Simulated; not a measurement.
**Simulated STM of 1T-SnSTe, 2 layers, AA**

Aim: Tersoff-Hamann images and vacuum spectra of 1T-SnSTe, 2 layers, AA.

Method: plane-wave DFT, PBE-D3(BJ), built-in PAW, in the first sound run; inputs show where later runs differ.

### Step 1. Starting point

The cell holds 6 atoms: 2 Te, 2 Sn and 2 S. Cell: a = 3.742 Å, b = 3.742 Å, c = 47.011 Å, α = 90.0°, β = 90.0°, γ = 120.0°. Vacuum lies along c.

### Step 2. Relaxing the slab

The starting cell is a guess, so the in-plane lattice and the atoms are relaxed first, with the slab cut off from its images along the normal.

The input, input.yaml:

```yaml
crystal:
  lattice:
    - [3.7422765, 0.0, 0.0]
    - [-1.87113825, 3.240906517, 0.0]
    - [0.0, 0.0, 47.0110456967]
  atoms:
    - { symbol: Te, position: [0.6666666667, 0.3333333333, 0.4147961338] }
    - { symbol: Sn, position: [0.0, 0.0, 0.447471341] }
    - { symbol: S, position: [0.3333333333, 0.6666666667, 0.4664972354] }
    - { symbol: Te, position: [0.6666666667, 0.3333333333, 0.5335027646] }
    - { symbol: Sn, position: [0.0, 0.0, 0.5661779718] }
    - { symbol: S, position: [0.3333333333, 0.6666666667, 0.5852038662] }
  periodic: [true, true, false]
kpoints:
  mp_grid: { grid: [9, 9, 1] }
hamiltonian:
  xc: pbe
  dispersion: d3bj
scf:
  occupations: { method: fermi_dirac, width: 0.05 }
  convergence: { dr2_threshold: 1.0e-09 }
relax:
  f_tol: 0.015
  max_steps: 90
  cell: {}
output:
  write_potential: true
  write_density: true
  volumetric_format: npy
```

Started as:

```sh
$ dft run input.yaml --threads 2 --pin off --max-ram 3072MiB --backend cpu --events-out ev --progress --plain --runs-dir out
```

Numbers of over 12 decimals in the logs are rounded to 6 here.

Log:

```text
Warning: relax.cell: scf.convergence.dr2_threshold = 1e-9 eV is looser than the 1.84958116545e-10 eV advised for a relaxation that steers and ends on the stress (1e-10 eV for each atom of the cell: 6, times the square of relax.cell.stress_2d_tol = 0.05 N/m over 18.0 Å (the atoms' height at the walk's start and 5 Å past either face), 2.776e-2 GPa, over a crystal's default 0.05). What an SCF threshold leaves in a stress goes as its square root, and in the free energy as the threshold itself, and one threshold admits the most on a small cell: [figures from the program's tests cut] Set scf.convergence.dr2_threshold to 1.84958116545e-10 eV or tighter. [rest of the remark cut]
Engine: dft, x86_64-unknown-linux-gnu
Pseudopotentials: kind: paw
Pseudopotential: Te, paw, valence charge 16, recommended cutoff 420 eV (normal), Te.paw
Pseudopotential: Sn, paw, valence charge 14, recommended cutoff 420 eV (normal), Sn.paw
Pseudopotential: S, paw, valence charge 6, recommended cutoff 420 eV (normal), S.paw
Functional definition: PBE
  parameter kappa = 0.804
  parameter beta = 0.066725
  exchange = pbe_x(kappa = kappa, mu = beta*pi^2/3)
  correlation = pbe_c(beta = beta)
Crystal: 6 atoms, lattice volume = 570.167 Å³
Basis set: ecut = 420 eV, 11197 PW (Γ), exchange–correlation on 54×54×640 points (8 copies of the dense FFT grid, shifted against one another)
Bands: 44, of which v1, the nominal top of the filled ones, is band 36 counted from 1 (35 counted from 0)
Symmetry: 6 space group operations
Space group: P3m1 (ITA 156), of the structure as read, at distance tolerance 8.3e-5 Å
k-points: 12 of 81 (time reversal used)
Non-local potential: Te, projectors of the file, l = 0: 2, l = 1: 2, l = 2: 2, l = 3: 2
Non-local potential: Sn, projectors of the file, l = 0: 2, l = 1: 2, l = 2: 2, l = 3: 2
Non-local potential: S, projectors of the file, l = 0: 2, l = 1: 2, l = 2: 2
PAW form: soft (Blöchl's): semilocal exchange-correlation on the pseudo side does not see the compensation charge
PAW one-centre angular grid: Te, 590 points (default); XC on 64 Gauss nodes
PAW one-centre angular grid: Sn, 590 points (default); XC on 64 Gauss nodes
PAW one-centre angular grid: S, 110 points (default); XC on 64 Gauss nodes
Initial density: superposition of atomic densities (neutral atoms: chi_scale 0, normalization atom), corrected by the library's trained network
Initial wavefunctions: pseudopotential atomic-orbital guess
Functional: x = pbe(κ = 0.804, μ = 0.219515), c = pbe(β = 0.066725)
SCF iter   1: F=—  HF=-27810.038877 eV  |F-HF|=—  |Δ(HF+E_count)|=         —  Δρ=2.44e-3  dr2=9.89e-2  ethr=1.77e-3  ⟨swp⟩=18.8  Hψ=4179  notcnv=0  defer=7
preconditioner: auto → LDOS  [insulator: Δε(μ)=0.411 eV  Ē_g=16.270 eV  σ=0.050 eV  W_gap=0.97  n_scr=28 (ndim 8)  ℏωp=11.2 eV  f_vac=0.746  D(μ)=0.13/eV (n_scr^D=2)  ε∞_Penn≈1.5  β→1.0]
SCF iter   2: F=—  HF=-27810.042261 eV  |F-HF|=—  |Δ(HF+E_count)|=   3.38e-3  Δρ=2.00e-3  dr2=9.13e-2  ethr=1.37e-4  ⟨swp⟩=4.6  Hψ=1433  notcnv=0  defer=28
SCF iter   3: F=—  HF=-27810.023305 eV  |F-HF|=—  |Δ(HF+E_count)|=   1.90e-2  Δρ=5.15e-4  dr2=1.39e-2  ethr=1.27e-4  ⟨swp⟩=4.0  Hψ=1128  notcnv=0  defer=28
SCF iter   4: F=—  HF=-27810.021737 eV  |F-HF|=—  |Δ(HF+E_count)|=   1.57e-3  Δρ=1.88e-4  dr2=3.48e-3  ethr=1.93e-5  ⟨swp⟩=3.2  Hψ=1091  notcnv=0  defer=28
SCF iter   5: F=—  HF=-27810.021355 eV  |F-HF|=—  |Δ(HF+E_count)|=   3.82e-4  Δρ=9.07e-5  dr2=7.72e-4  ethr=4.83e-6  ⟨swp⟩=2.7  Hψ=709  notcnv=0  defer=28
SCF iter   6: F=—  HF=-27810.021271 eV  |F-HF|=—  |Δ(HF+E_count)|=   8.37e-5  Δρ=6.40e-5  dr2=8.29e-5  ethr=1.07e-6  ⟨swp⟩=3.3  Hψ=861  notcnv=0  defer=28
SCF iter   7: F=—  HF=-27810.021208 eV  |F-HF|=—  |Δ(HF+E_count)|=   6.29e-5  Δρ=2.29e-5  dr2=8.91e-6  ethr=1.15e-7  ⟨swp⟩=3.0  Hψ=902  notcnv=0  defer=28
SCF iter   8: F=—  HF=-27810.021209 eV  |F-HF|=—  |Δ(HF+E_count)|=   1.20e-6  Δρ=8.15e-6  dr2=7.27e-7  ethr=1.24e-8  ⟨swp⟩=3.0  Hψ=1023  notcnv=0  defer=28
SCF iter   9: F=—  HF=-27810.021260 eV  |F-HF|=—  |Δ(HF+E_count)|=   5.05e-5  Δρ=2.64e-6  dr2=5.39e-8  ethr=1.01e-9  ⟨swp⟩=3.2  Hψ=1182  notcnv=0  defer=28
SCF iter  10: F=—  HF=-27810.021260 eV  |F-HF|=—  |Δ(HF+E_count)|=   5.56e-8  Δρ=8.14e-7  dr2=6.11e-9  ethr=7.48e-11  ⟨swp⟩=3.2  Hψ=1124  notcnv=0  defer=28
SCF iter  11: F=-27810.021260 eV  HF=-27810.021260 eV  |F-HF|=2.44e-9  |Δ(HF+E_count)|=   8.94e-9  Δρ=2.59e-7  dr2=9.09e-10  ethr=1.39e-12  ⟨swp⟩=13.7  Hψ=4429  notcnv=0
SCF 1 converged in 11 iterations: F = -27810.021260 eV  dr2 = 9.09e-10
  greatest PAW one-centre occupation: 0.998 electrons in one spin orbital (limit 2), on the Te atom at site 3 (counted from 0), in its partial waves of l = 2
relax step   1: F+E_penalty+E_count = -27810.02125982 eV  Δ(F+E_penalty+E_count) = +0.000e0 eV  max|allowed force component| = 5.600e0 eV/Å  Δτ_max = 0.0000 Å  P = +40.783 N/m  Ω = 570.167 Å³  fix = [c, alpha, beta]  reactions: c +0.000 N/m  (11 SCF iters, accepted)
Crystal: 6 atoms, lattice volume = 588.138 Å³
Basis set: ecut = 420 eV, 11497 PW (Γ), exchange–correlation on 54×54×640 points (8 copies of the dense FFT grid, shifted against one another)
Initial density: handed on by an earlier stage of this run
Initial wavefunctions: those handed on with the density
iter 1 solved again at ethr=4.42e-4 eV; its pass at ethr=3.10e-3 eV (dr2=3.18e-1 eV) is discarded
SCF iter   1: F=—  HF=-27813.633070 eV  |F-HF|=—  |Δ(HF+E_count)|=         —  Δρ=5.35e-3  dr2=3.17e-1  ethr=4.42e-4  ⟨swp⟩=4.0  Hψ=3728  notcnv=0
preconditioner: auto → LDOS  [metal: Δε(μ)=0.024 eV  Ē_g=9.501 eV  σ=0.050 eV  W_gap=0.12  n_scr=46 (ndim 8)  ℏωp=8.7 eV  f_vac=0.739  D(μ)=1.96/eV (n_scr^D=10)  β→1.0]
SCF iter   2: F=—  HF=-27813.635711 eV  |F-HF|=—  |Δ(HF+E_count)|=   2.64e-3  Δρ=3.51e-3  dr2=1.93e-1  ethr=4.41e-4  ⟨swp⟩=5.8  Hψ=1275  notcnv=0  defer=4
SCF iter   3: F=—  HF=-27813.581461 eV  |F-HF|=—  |Δ(HF+E_count)|=   5.42e-2  Δρ=7.94e-4  dr2=8.91e-3  ethr=2.68e-4  ⟨swp⟩=4.1  Hψ=1151  notcnv=0  defer=13
SCF iter   4: F=—  HF=-27813.580665 eV  |F-HF|=—  |Δ(HF+E_count)|=   7.96e-4  Δρ=2.04e-4  dr2=4.16e-4  ethr=1.24e-5  ⟨swp⟩=3.2  Hψ=1054  notcnv=0  defer=13
SCF iter   5: F=—  HF=-27813.580709 eV  |F-HF|=—  |Δ(HF+E_count)|=   4.39e-5  Δρ=9.12e-5  dr2=6.14e-5  ethr=5.77e-7  ⟨swp⟩=3.2  Hψ=1131  notcnv=0  defer=13
SCF iter   6: F=—  HF=-27813.580594 eV  |F-HF|=—  |Δ(HF+E_count)|=   1.15e-4  Δρ=2.18e-5  dr2=3.01e-6  ethr=8.52e-8  ⟨swp⟩=2.9  Hψ=1092  notcnv=0  defer=13
SCF iter   7: F=—  HF=-27813.580649 eV  |F-HF|=—  |Δ(HF+E_count)|=   5.45e-5  Δρ=7.58e-6  dr2=8.56e-7  ethr=4.17e-9  ⟨swp⟩=3.2  Hψ=1143  notcnv=0  defer=13
[...]
SCF 3 converged in 9 iterations: F = -27814.869561 eV  dr2 = 6.74e-10
relax step   3: F+E_penalty+E_count = -27814.86956073 eV  Δ(F+E_penalty+E_count) = -1.289e0 eV  max|allowed force component| = 1.287e0 eV/Å  Δτ_max = 0.1945 Å  P = +7.104 N/m  Ω = 591.906 Å³  energy of the carried Pulay correction = -2.521e-3 eV  fix = [c, alpha, beta]  reactions: c +0.000 N/m  (9 SCF iters, accepted)
[...]
relax step   4: F+E_penalty+E_count = -27815.16178992 eV  Δ(F+E_penalty+E_count) = -2.922e-1 eV  max|allowed force component| = 3.019e-1 eV/Å  Δτ_max = 0.1945 Å  P = +2.513 N/m  Ω = 600.102 Å³  energy of the carried Pulay correction = -3.448e-3 eV  fix = [c, alpha, beta]  reactions: c +0.000 N/m  (9 SCF iters, accepted)
[...]
relax step   5: F+E_penalty+E_count = -27815.20948692 eV  Δ(F+E_penalty+E_count) = -4.770e-2 eV  max|allowed force component| = 1.761e-1 eV/Å  Δτ_max = 0.1147 Å  P = +0.474 N/m  Ω = 607.513 Å³  energy of the carried Pulay correction = -4.274e-3 eV  fix = [c, alpha, beta]  reactions: c +0.000 N/m  (10 SCF iters, accepted)
[...]
relax step   6: F+E_penalty+E_count = -27815.21625869 eV  Δ(F+E_penalty+E_count) = -6.772e-3 eV  max|allowed force component| = 8.980e-2 eV/Å  Δτ_max = 0.0563 Å  P = -0.016 N/m  Ω = 607.598 Å³  energy of the carried Pulay correction = -4.283e-3 eV  fix = [c, alpha, beta]  reactions: c -0.000 N/m  (9 SCF iters, accepted)
[...]
relax step   7: F+E_penalty+E_count = -27815.21793999 eV  Δ(F+E_penalty+E_count) = -1.681e-3 eV  max|allowed force component| = 1.334e-2 eV/Å  Δτ_max = 0.0346 Å  P = -0.173 N/m  Ω = 607.114 Å³  energy of the carried Pulay correction = -4.230e-3 eV  fix = [c, alpha, beta]  reactions: c -0.000 N/m  (9 SCF iters, accepted)
[...]
relax step   8: F+E_penalty+E_count = -27815.21865364 eV  Δ(F+E_penalty+E_count) = -7.137e-4 eV  max|allowed force component| = 6.097e-3 eV/Å  Δτ_max = 0.0220 Å  P = -0.076 N/m  Ω = 604.944 Å³  energy of the carried Pulay correction = -3.989e-3 eV  fix = [c, alpha, beta]  reactions: c -0.000 N/m  (8 SCF iters, accepted)
[...]
relax step   9: F+E_penalty+E_count = -27815.21878646 eV  Δ(F+E_penalty+E_count) = -1.328e-4 eV  max|allowed force component| = 8.982e-4 eV/Å  Δτ_max = 0.0065 Å  P = -0.005 N/m  Ω = 604.134 Å³  energy of the carried Pulay correction = -3.898e-3 eV  fix = [c, alpha, beta]  reactions: c -0.000 N/m  (7 SCF iters, accepted)
Initial wavefunctions: pseudopotential atomic-orbital guess (no wavefunctions were taken with the density)
iter 1 solved again at ethr=8.65e-7 eV; its pass at ethr=3.10e-3 eV (dr2=6.23e-4 eV) is discarded
SCF iter   1: F=—  HF=-27815.217421 eV  |F-HF|=—  |Δ(HF+E_count)|=         —  Δρ=1.15e-4  dr2=2.54e-6  ethr=8.65e-7  ⟨swp⟩=4.8  Hψ=5494  notcnv=0
preconditioner: auto → LDOS  [metal: Δε(μ)=0.055 eV  Ē_g=8.727 eV  σ=0.050 eV  W_gap=0.27  n_scr=58 (ndim 8)  ℏωp=8.5 eV  f_vac=0.717  D(μ)=3.04/eV (n_scr^D=14)  β→1.0]
SCF iter   2: F=—  HF=-27815.220993 eV  |F-HF|=—  |Δ(HF+E_count)|=   3.57e-3  Δρ=1.04e-5  dr2=5.82e-7  ethr=3.53e-9  ⟨swp⟩=4.0  Hψ=1397  notcnv=0
SCF iter   3: F=—  HF=-27815.220982 eV  |F-HF|=—  |Δ(HF+E_count)|=   1.06e-5  Δρ=3.82e-6  dr2=5.62e-8  ethr=8.08e-10  ⟨swp⟩=2.8  Hψ=1091  notcnv=0
SCF iter   4: F=—  HF=-27815.220992 eV  |F-HF|=—  |Δ(HF+E_count)|=   9.43e-6  Δρ=5.80e-7  dr2=4.38e-9  ethr=7.80e-11  ⟨swp⟩=3.9  Hψ=1389  notcnv=0
SCF iter   5: F=-27815.220993 eV  HF=-27815.220993 eV  |F-HF|=4.27e-8  |Δ(HF+E_count)|=   8.17e-7  Δρ=2.77e-7  dr2=6.61e-10  ethr=1.39e-12  ⟨swp⟩=16.7  Hψ=4506  notcnv=0
SCF 10 converged in 5 iterations: F = -27815.220993 eV  dr2 = 6.61e-10
relax step  10: F+E_penalty+E_count = -27815.22099258 eV  Δ(F+E_penalty+E_count) = -2.206e-3 eV  max|allowed force component| = 1.283e-3 eV/Å  Δτ_max = 0.0000 Å  P = -0.044 N/m  Ω = 604.134 Å³  fix = [c, alpha, beta]  reactions: c -0.000 N/m  stress off target by 4.36e-2 N/m on what of the cell is left free  SCF on the basis re-selected at this cell (its energy is not comparable with the rows above)  (5 SCF iters)
basis re-selected at this cell: Δ(F+E_penalty+E_count) = -2.206e-3 eV, ΔP = -0.039 N/m vs the last step (what re-selecting the basis moved, of the pressure what is left beyond the Pulay correction that the steps carried, after the strain that the cell walked since its last selection, with what the two solves' SCF thresholds leave and, on support functions, any second-order correction that the steps lacked; it is no m [...]
WARN: The input density's exchange-correlation potential varies sharply where the density is thin. Do not read a vacuum level from v_tot or v_xc, or from such a field of the output density. On a cell that repeats whose density bears no net charge and no dipole along the vacuum's axis use v_es (v_loc + v_h of the components); under efield.dipole_correction with no amplitude use v_es + v_field, which holds any external [...]
SCF converged after 5 iterations
Free energy (F): -27815.220993 eV
Harris-Foulkes:  -27815.220993 eV  (|F-HF|=4.27e-8)
Internal energy: -27815.197432 eV  (E = F + TS)
E sigma→0 (E₀):  -27815.209212 eV
Entropy (-TS):   -0.023561 eV (-3.927 meV/atom)
Fermi energy:    -5.065310 eV
--- Per-component energies (eV) ---
  E_band       = -1711.822261
  E_kinetic    = 946.865730
  E_local      = -291320.789561  (includes V_loc(G=0)·N_el)
  E_nonlocal   = -625.358627
  E_hartree    = 145675.438262
  E_xc         = -1204.557384
  E_vxc        = -571.406730  (∫ρ·V_xc dr)
  E_paw        = -18805.424739  (= ΣΔE_a)
  E_vpaw       = -1492.009756  (= ΣTr[D̂ρ^β])
  E_aug_tail   = -0.000371  (compensation charges beyond the density's cutoff)
  E_ewald      = 137520.544148
  E_disp       = -1.914890  (pairwise vdW)
  E_smearing   = -0.023561  (= −TS)
  E_closure    = -0.000000  (closes the sum)
  Σ components = -27815.220993   (vs F -27815.220993, Δ=0.00e0)
--- Forces (eV/Å), atoms counted from 1 ---
  atom   1  Te    -0.00000000    -0.00000000     0.00045035
  atom   2  Sn     0.00000000     0.00000000     0.00092503
  atom   3  S     -0.00000000     0.00000000    -0.00124966
  atom   4  Te    -0.00000000     0.00000000     0.00128235
  atom   5  Sn    -0.00000000    -0.00000000    -0.00065085
  atom   6  S      0.00000000     0.00000000    -0.00076233
  max |Σ_I F_I| component: 5.12e-6 eV/Å
--- 2D stress c σ (N/m, compression-positive) ---
       -0.043568       0.000000       0.000000
        0.000000      -0.043568       0.000000
        0.000000       0.000000      -0.000000
  P = ½ c Tr σ = -0.0436 N/m
--- Band table (eV; the first three rows and the last of 12) ---
  k-point 0: bands = [... 32 lower, -4.9225, -4.9225, -4.8485, -4.8485, -4.8463, -4.0753, -2.2060, -1.8930, ... 4 higher]
  k-point 1: bands = [... 32 lower, -5.9159, -5.7367, -5.0906, -4.9923, -4.2068, -3.8680, -2.0216, -1.8877, ... 4 higher]
  k-point 2: bands = [... 32 lower, -7.1371, -6.2364, -5.4580, -5.2863, -4.3656, -3.9352, -2.2032, -1.6937, ... 4 higher]
  k-point 11: bands = [... 32 lower, -7.4575, -6.9715, -6.6876, -6.2334, -4.9247, -4.2479, -1.7620, -1.1742, ... 4 higher]
  the weakly bound empty levels are not read free of the cell's end (no_gap_told)
--- Relaxed structure (9 steps of the walk, 9 accepted, 1 SCFs on fresh bases) ---
  F+E_penalty+E_count = -27815.22099258 eV   max|allowed force component| = 1.283e-3 eV/Å   (the final SCF, on the basis selected at the relaxed cell)
  cell:  # Å, volume = 604.1341 Å³
    - [3.852134, 0, 0]
    - [-1.926067, 3.336046, 0]
    - [0, 0, 47.0110456967]
  atoms:
    - { symbol: Te, position: [0.666667, 0.333333, 0.399034] }
    - { symbol: Sn, position: [-7.703083799785944e-18, 0, 0.439187] }
    - { symbol: S, position: [0.333333, 0.666667, 0.469870] }
    - { symbol: Te, position: [0.666667, 0.333333, 0.531382] }
    - { symbol: Sn, position: [5.2957623625510335e-18, 0, 0.571874] }
    - { symbol: S, position: [0.333333, 0.666667, 0.602303] }
```

Elapsed: 51 s, on 2 threads of AMD EPYC 9R45, shared host; peak memory 0.95 GiB.

The steps of the relaxation:

```
step  energy less that of the first step (eV)  largest force component (eV/Å)  volume (Å³)
   1                                   0.0000                          5.6002       570.17
   2                                  -3.5594                          3.3867       588.14
   3                                  -4.8483                          1.2872       591.91
   4                                  -5.1405                          0.3019       600.10
   5                                  -5.1882                          0.1761       607.51
   6                                  -5.1950                          0.0898       607.60
   7                                  -5.1967                          0.0133       607.11
   8                                  -5.1974                          0.0061       604.94
   9                                  -5.1975                          0.0009       604.13
 10*                                  -5.1997                          0.0013       604.13
```

Relaxation steps marked * repeat the geometry before them on a plane-wave basis chosen anew for their cell, so energy and pressure can jump there.

Forces are held to the 6 operations that the run works with; a distortion that breaks them can't arise in this run.

| cell as run | before | after | change |
| --- | --- | --- | --- |
| a (Å) | 3.742 | 3.852 | +2.9 % |
| b (Å) | 3.742 | 3.852 | +2.9 % |

The atoms that moved most (Å, along periodic axes as changes of fractional coordinates times the final cell, across vacuum about the mean position):

```csv
atom,dx,dy,dz,length
S6,0.000,0.000,0.804,0.804
Te1,0.000,0.000,-0.741,0.741
Sn2,0.000,0.000,-0.389,0.389
Sn5,0.000,0.000,0.268,0.268
S3,0.000,0.000,0.159,0.159
Te4,0.000,0.000,-0.100,0.100
```

Final coordinates:

```cif
data_structure
_symmetry_space_group_name_H-M 'P 1'
_symmetry_Int_Tables_number 1
_cell_length_a 3.8521
_cell_length_b 3.8521
_cell_length_c 47.0110
_cell_angle_alpha 90.000
_cell_angle_beta 90.000
_cell_angle_gamma 120.000
_cell_volume 604.13
loop_
_atom_site_label
_atom_site_type_symbol
_atom_site_fract_x
_atom_site_fract_y
_atom_site_fract_z
_atom_site_occupancy
Te1 Te 0.66667 0.33333 0.39903 1
Sn2 Sn 0.00000 0.00000 0.43919 1
S3 S 0.33333 0.66667 0.46987 1
Te4 Te 0.66667 0.33333 0.53138 1
Sn5 Sn 0.00000 0.00000 0.57187 1
S6 S 0.33333 0.66667 0.60230 1
```

This step gave:

| Quantity | Value |
| --- | --- |
| energy at zero smearing | -27815.2092 eV |

The lattice constant a goes from 3.742 to 3.852 Å.

(Part 1 of 3 ends here.)

[Logs are printed without paths, hosts, clocks, repeated set-up lines and the standing remarks that a program may print on its own settings, such as how far it seeks lower states.]

[Hosts, paths, dates, database ids (printed as entryN), source tags and the programs' standing remarks are cut or masked in the printed files.]
